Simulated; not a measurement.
# Quasiparticle gap of WSi2N4/WSi2N4 (MoSi2N4 type bilayer), part 3 of 3

Wanted: the gap of WSi2N4/WSi2N4 (MoSi2N4 type bilayer) with a many-body correction, and the time that it takes.

PBEsol, then G0W0 on it, plane waves, PAW. Known limits of the many-body steps: finite bands, screening cutoff and k mesh; no spin-orbit coupling in G0W0.

So far. Step 3 (Bands along the symmetry lines): Over mesh and path the gap is 2.054 eV, from k = Γ to k = (0.333, 0.333, 0.000). The least direct gap found is 2.427 eV, at k = (0.333, 0.333, 0.000). The program's warnings for this run: xc potential rough in thin density. Step 4 (G0W0 on the 9×9×1 mesh): Over 9 of 12 irreducible mesh points the G0W0 gap is 2.886 eV, from k = Γ to k = (0.333, 0.333, 0.000). The PBEsol gap of this run on the mesh is 2.054 eV.

### Step 5. Spin-orbit coupling in PBEsol

This run has two-component orbitals with spin-orbit coupling.

This step: DFT, PBEsol with spin-orbit coupling, plane waves, PAW; PAW set soft_1.

Contents of input.yaml:

```yaml
crystal:
  lattice:
    - [2.8823017228, 0.0, 0.0]
    - [-1.4411508614, 2.4961465133, 0.0]
    - [0.0, 0.0, 57.6]
  atoms:
    - { symbol: W, position: [0.0, 0.0, 0.4113375034] }
    - { symbol: "N", position: [0.3333333333, 0.6666666667, 0.4328991526] }
    - { symbol: "N", position: [0.3333333333, 0.6666666667, 0.3897601813] }
    - { symbol: Si, position: [0.3333333333, 0.6666666667, 0.4630005138] }
    - { symbol: Si, position: [0.3333333333, 0.6666666667, 0.3596381681] }
    - { symbol: "N", position: [0.6666666667, 0.3333333333, 0.4717574588] }
    - { symbol: "N", position: [0.6666666667, 0.3333333333, 0.3508165489] }
    - { symbol: W, position: [0.3333333333, 0.6666666667, 0.5886624966] }
    - { symbol: "N", position: [0.0, 0.0, 0.6102398187] }
    - { symbol: "N", position: [0.0, 0.0, 0.5671008474] }
    - { symbol: Si, position: [0.0, 0.0, 0.6403618319] }
    - { symbol: Si, position: [0.0, 0.0, 0.5369994862] }
    - { symbol: "N", position: [0.6666666667, 0.3333333333, 0.6491834511] }
    - { symbol: "N", position: [0.6666666667, 0.3333333333, 0.5282425412] }
  periodic: [true, true, false]
kpoints:
  mp_grid: { grid: [9, 9, 1] }
  band_path:
    path: [[0.0, 0.0, 0.0], [0.5, 0.0, 0.0], [0.3333333333, 0.3333333333, 0.0]]
    npoints: 1
hamiltonian:
  xc: pbesol
  pseudopotentials: { kind: paw_fr, paw: { folder: soft_1 }, xc_functional: pbe }
scf:
  occupations: { method: fixed }
  n_extra_bands: 16
magnetization:
  noncollinear: true
  spin_orbit: true
output:
  eigenvalues: true
  forces: true
  stress: true
  write_density: true
  write_potential: true
  elf: true
  volumetric_format: npy
```

On the command line:

```sh
dft run input.yaml --threads 3 --pin off --max-ram 92160MiB --backend cuda --events-out ev --progress --plain --runs-dir out --devices 1 --max-vram 13GiB
```

Numbers of over 12 decimals in the logs are rounded to 6 here.

What it wrote:

```text
[...]
GPUs: using 1 of 1 available (devices: 1).
[...]
non-collinear run that drives no moment, with spin-orbit: no starting moment large enough to seed its density (crystal.atoms[].spin), no starting occupations that ask for one, no magnetisation constraint and no magnetic field, so the semilocal B_xc is pinned to zero
[...]
GPU FFT provider: cuFFT
GPU libraries: cuBLAS 13.8.2, cuFFT 12.4.0, cuSOLVER 12.3.4
Crystal: 14 atoms, lattice volume = 414.412 Å³
Basis set: ecut = 420 eV, 8101 PW (Γ), exchange–correlation on 40×40×800 points (8 copies of the dense FFT grid, shifted against one another)
Bands: 100, of which v1, the nominal top of the filled ones, is band 84 counted from 1 (83 counted from 0)
Symmetry: 12 space group operations + 12 with time reversal
[...]
k-points: 12 of 81
Projection manifold: j_resolved (fully-relativistic pseudo-atomic orbitals)
[...]
GPU buffer pool allocated for 160000 grid points (all kernels)
[...]
SCF iter   1: F=—  HF=-26106.465324 eV  |F-HF|=—  |Δ(HF+E_count)|=         —  Δρ=1.03e-1  dr2=4.78e1  dr2_m=0.00e0 (ungated)  ethr=3.10e-3  |M|=0.00e0 ∫|m|=0.00e0 μB  |m|>n=0.0e0 m-floor=0.0e0 τ_xc=0.0e0  β_m=0.30  ⟨swp⟩=8.2  Hψ=4459  notcnv=0  defer=142
[...]
spin=Noncollinear: Resta preconditioning applied to the charge; magnetization (m_x, m_y, m_z) channels mix plain (no charge-response kernel on spin).
[...]
Internal energy: -26092.369005 eV  (E = F + TS)
E sigma→0 (E₀):  -26092.369005 eV
Fermi energy:    -5.140496 eV
[...]
--- Forces (eV/Å), atoms counted from 1 ---
  atom   1  W      0.00000000     0.00000000    -0.02579349
  atom   2  N      0.00000000    -0.00000000     0.00858963
  atom   3  N      0.00000000    -0.00000000    -0.01902209
  atom   4  Si     0.00000000    -0.00000000     0.00327587
  atom   5  Si     0.00000000    -0.00000000    -0.08300455
  atom   6  N      0.00000000     0.00000000     0.00649765
  atom   7  N      0.00000000     0.00000000    -0.03825168
  atom   8  W      0.00000000    -0.00000000     0.02579349
  atom   9  N      0.00000000     0.00000000     0.01902209
  atom  10  N      0.00000000     0.00000000    -0.00858963
  atom  11  Si     0.00000000     0.00000000     0.08300455
  atom  12  Si     0.00000000     0.00000000    -0.00327587
  atom  13  N     -0.00000000    -0.00000000     0.03825168
  atom  14  N      0.00000000    -0.00000000    -0.00649765
  max |Σ_I F_I| component: 1.85e-17 eV/Å
--- 2D stress c σ (N/m, compression-positive) ---
        7.030409       0.000000       0.000000
        0.000000       7.030409       0.000000
        0.000000       0.000000       0.000000
  P = ½ c Tr σ = 7.0304 N/m
--- Band table (eV; the first three rows and the last of 12) ---
  k-point 0: bands = [... 80 lower, -5.2117, -5.2117, -5.1405, -5.1405, -2.4026, -2.4026, -2.4025, -2.4025, ... 12 higher]
  k-point 1: bands = [... 80 lower, -5.4863, -5.4863, -5.4568, -5.4568, -2.5495, -2.5495, -2.4895, -2.4895, ... 12 higher]
  k-point 2: bands = [... 80 lower, -6.2907, -6.2907, -6.2810, -6.2810, -2.3936, -2.3936, -2.3417, -2.3417, ... 12 higher]
  k-point 11: bands = [... 80 lower, -5.7193, -5.7193, -5.3211, -5.3211, -3.1001, -3.1001, -3.0921, -3.0921, ... 12 higher]
  ° read free of the cell's end (the report's vacuum.weakly_bound_levels)
[key lines of the parts left out:]
SCF converged after 11 iterations
Magnetization: |M| = 0.0000 μB,  M = (+0.0000, +0.0000, +0.0000) μB
Free energy (F): -26092.369005 eV
```

Run time: 13 s. Hardware: 1 × NVIDIA H100 80GB HBM3 (shared by 6 runs) with 3 threads of AMD EPYC 7R13 (Zen 3), shared host; peak memory 1.4 GiB.

Numbers from this step:

* gap: 2.040 eV
* valence top at: Γ
* conduction bottom at: K
* least direct gap: 2.221 eV
* cell height: 57.60 Å
* thickness between outer atoms: 17.19 Å
* ionisation potential (top face): 5.140 eV
* electron affinity (top face): 3.100 eV

Over mesh and listed points the gap is 2.040 eV, from k = Γ to k = (0.333, 0.333, 0.000). The least direct gap found is 2.221 eV, at k = (0.333, 0.333, 0.000). PBEsol+SOC against PBEsol: 2.040 − 2.054 = −0.014 eV, with the same mesh, set of files (read in its fully relativistic form for the spin-orbit run) and cutoff, and both edges at the same k points. The spin-orbit run sees mesh and listed points alone, so its gap is an upper bound: the coupling can move an edge off these points, and the change over the zone, its sign included where it is small, is not known. The program's warnings for this run: xc potential rough in thin density.

### Step 6. The runs together

Each gap is the least one over the points named; times are wall times on shared hosts, not benchmarks. A G0W0 time includes the run's own self-consistent start. Runs with listed points see these and the mesh alone, so an edge that moves elsewhere is missed. Rows marked * are further runs, not shown as steps, whose inputs differ from the G0W0 step on the same start in the columns given; solver thresholds can differ too.

| level | mesh | files, cutoff | bands summed, screening | points | gap (eV) | valence top | conduction bottom | least direct gap (eV) | time |
| --- | --- | --- | --- | --- | --- | --- | --- | --- | --- |
| PBEsol | 9×9×1 | soft_1 PAW, 420 eV | - | mesh and path | 2.054 | Γ | (0.333, 0.333, 0.000) | 2.427 | 13 s |
| PBEsol+SOC | 9×9×1 | soft_1 PAW, 420 eV | - | mesh and listed points | 2.040 | Γ | (0.333, 0.333, 0.000) | 2.221 | 13 s |
| G0W0@PBEsol* | 9×9×1 | soft_1 PAW, 420 eV | 289, 41 eV | 9 of 12 irreducible mesh points | 2.929 | Γ | (0.333, 0.333, 0.000) | 3.255 | 70 s |
| G0W0@PBEsol | 9×9×1 | soft_1 PAW, 420 eV | 653, 75 eV | 9 of 12 irreducible mesh points | 2.886 | Γ | (0.333, 0.333, 0.000) | 3.239 | 3.6 min |

### Step 7. Outcome

| Property | Result |
| --- | --- |
| PBEsol gap over mesh and path | 2.054 eV, from k = Γ to k = (0.333, 0.333, 0.000) |
| G0W0@PBEsol gap over 9 of 12 irreducible mesh points | 2.886 eV, from k = Γ to k = (0.333, 0.333, 0.000) |
| PBEsol+SOC gap over mesh and listed points | 2.040 eV |
| GW settings | 9×9×1 mesh, 611 empty bands, screening to 75 eV, PAW set soft_1 files |
| known limits | finite bands, screening cutoff and k mesh; no spin-orbit coupling in G0W0 |

**Reading.** Over 9 of 12 irreducible mesh points the G0W0 gap is 2.886 eV, from k = Γ to k = (0.333, 0.333, 0.000). The PBEsol gap of this run on the mesh is 2.054 eV. The two states that bound the G0W0 gap lie that far apart at the start, so the correction of the gap is 2.886 − 2.054 = +0.832 eV. The valence state moves by −5.104 − (−5.140) = +0.036 eV and the conduction state by −2.218 − (−3.086) = +0.868 eV, on the run's own scale; with 289 bands the edge states move by +0.367 and +1.241 eV, so the split between the edges depends on the bands and cutoff. Both edges that PBEsol shows over mesh and path lie at k points where levels were corrected. Levels at other points were not corrected, so a lower G0W0 gap elsewhere in the zone is not ruled out. From 289 bands and 41 eV to 653 bands and 75 eV the gap moves by 2.886 − 2.929 = −0.043 eV; bands and screening cutoff rise together, so their parts are not told apart. Two runs can't test a law of convergence, so the limit is not known. PBEsol+SOC against PBEsol: 2.040 − 2.054 = −0.014 eV, with the same mesh, set of files (read in its fully relativistic form for the spin-orbit run) and cutoff, and both edges at the same k points. The spin-orbit run sees mesh and listed points alone, so its gap is an upper bound: the coupling can move an edge off these points, and the change over the zone, its sign included where it is small, is not known. What spin-orbit coupling does to the G0W0 levels was not computed, so no sum with the G0W0 gap is formed. The G0W0 runs are scalar-relativistic. No pair of G0W0 runs that differ in the mesh alone is shown (9×9×1 is a supercell whose nearest images lie 26 Å apart), so the error from the mesh is not known here. G0W0 is shown with one set of atomic data (soft_1 PAW), so the error from the files is not known here.

[Paths, hosts, dates, memory and timing lines, banners, echoed tables and standing remarks are left out of the program output.]

[Logs are printed without paths, hosts, clocks, repeated set-up lines and the standing remarks that a program may print on its own settings, such as how far it seeks lower states.]

[Runs of the session that timed out or met a known fault of the program may be left out.]

[Cells called generated may have been cut or substituted from an entry of the Crystallography Open Database or the Materials Project.]

[Hosts, paths, dates, database ids (printed as entryN), source tags and the programs' standing remarks are cut or masked in the printed files.]
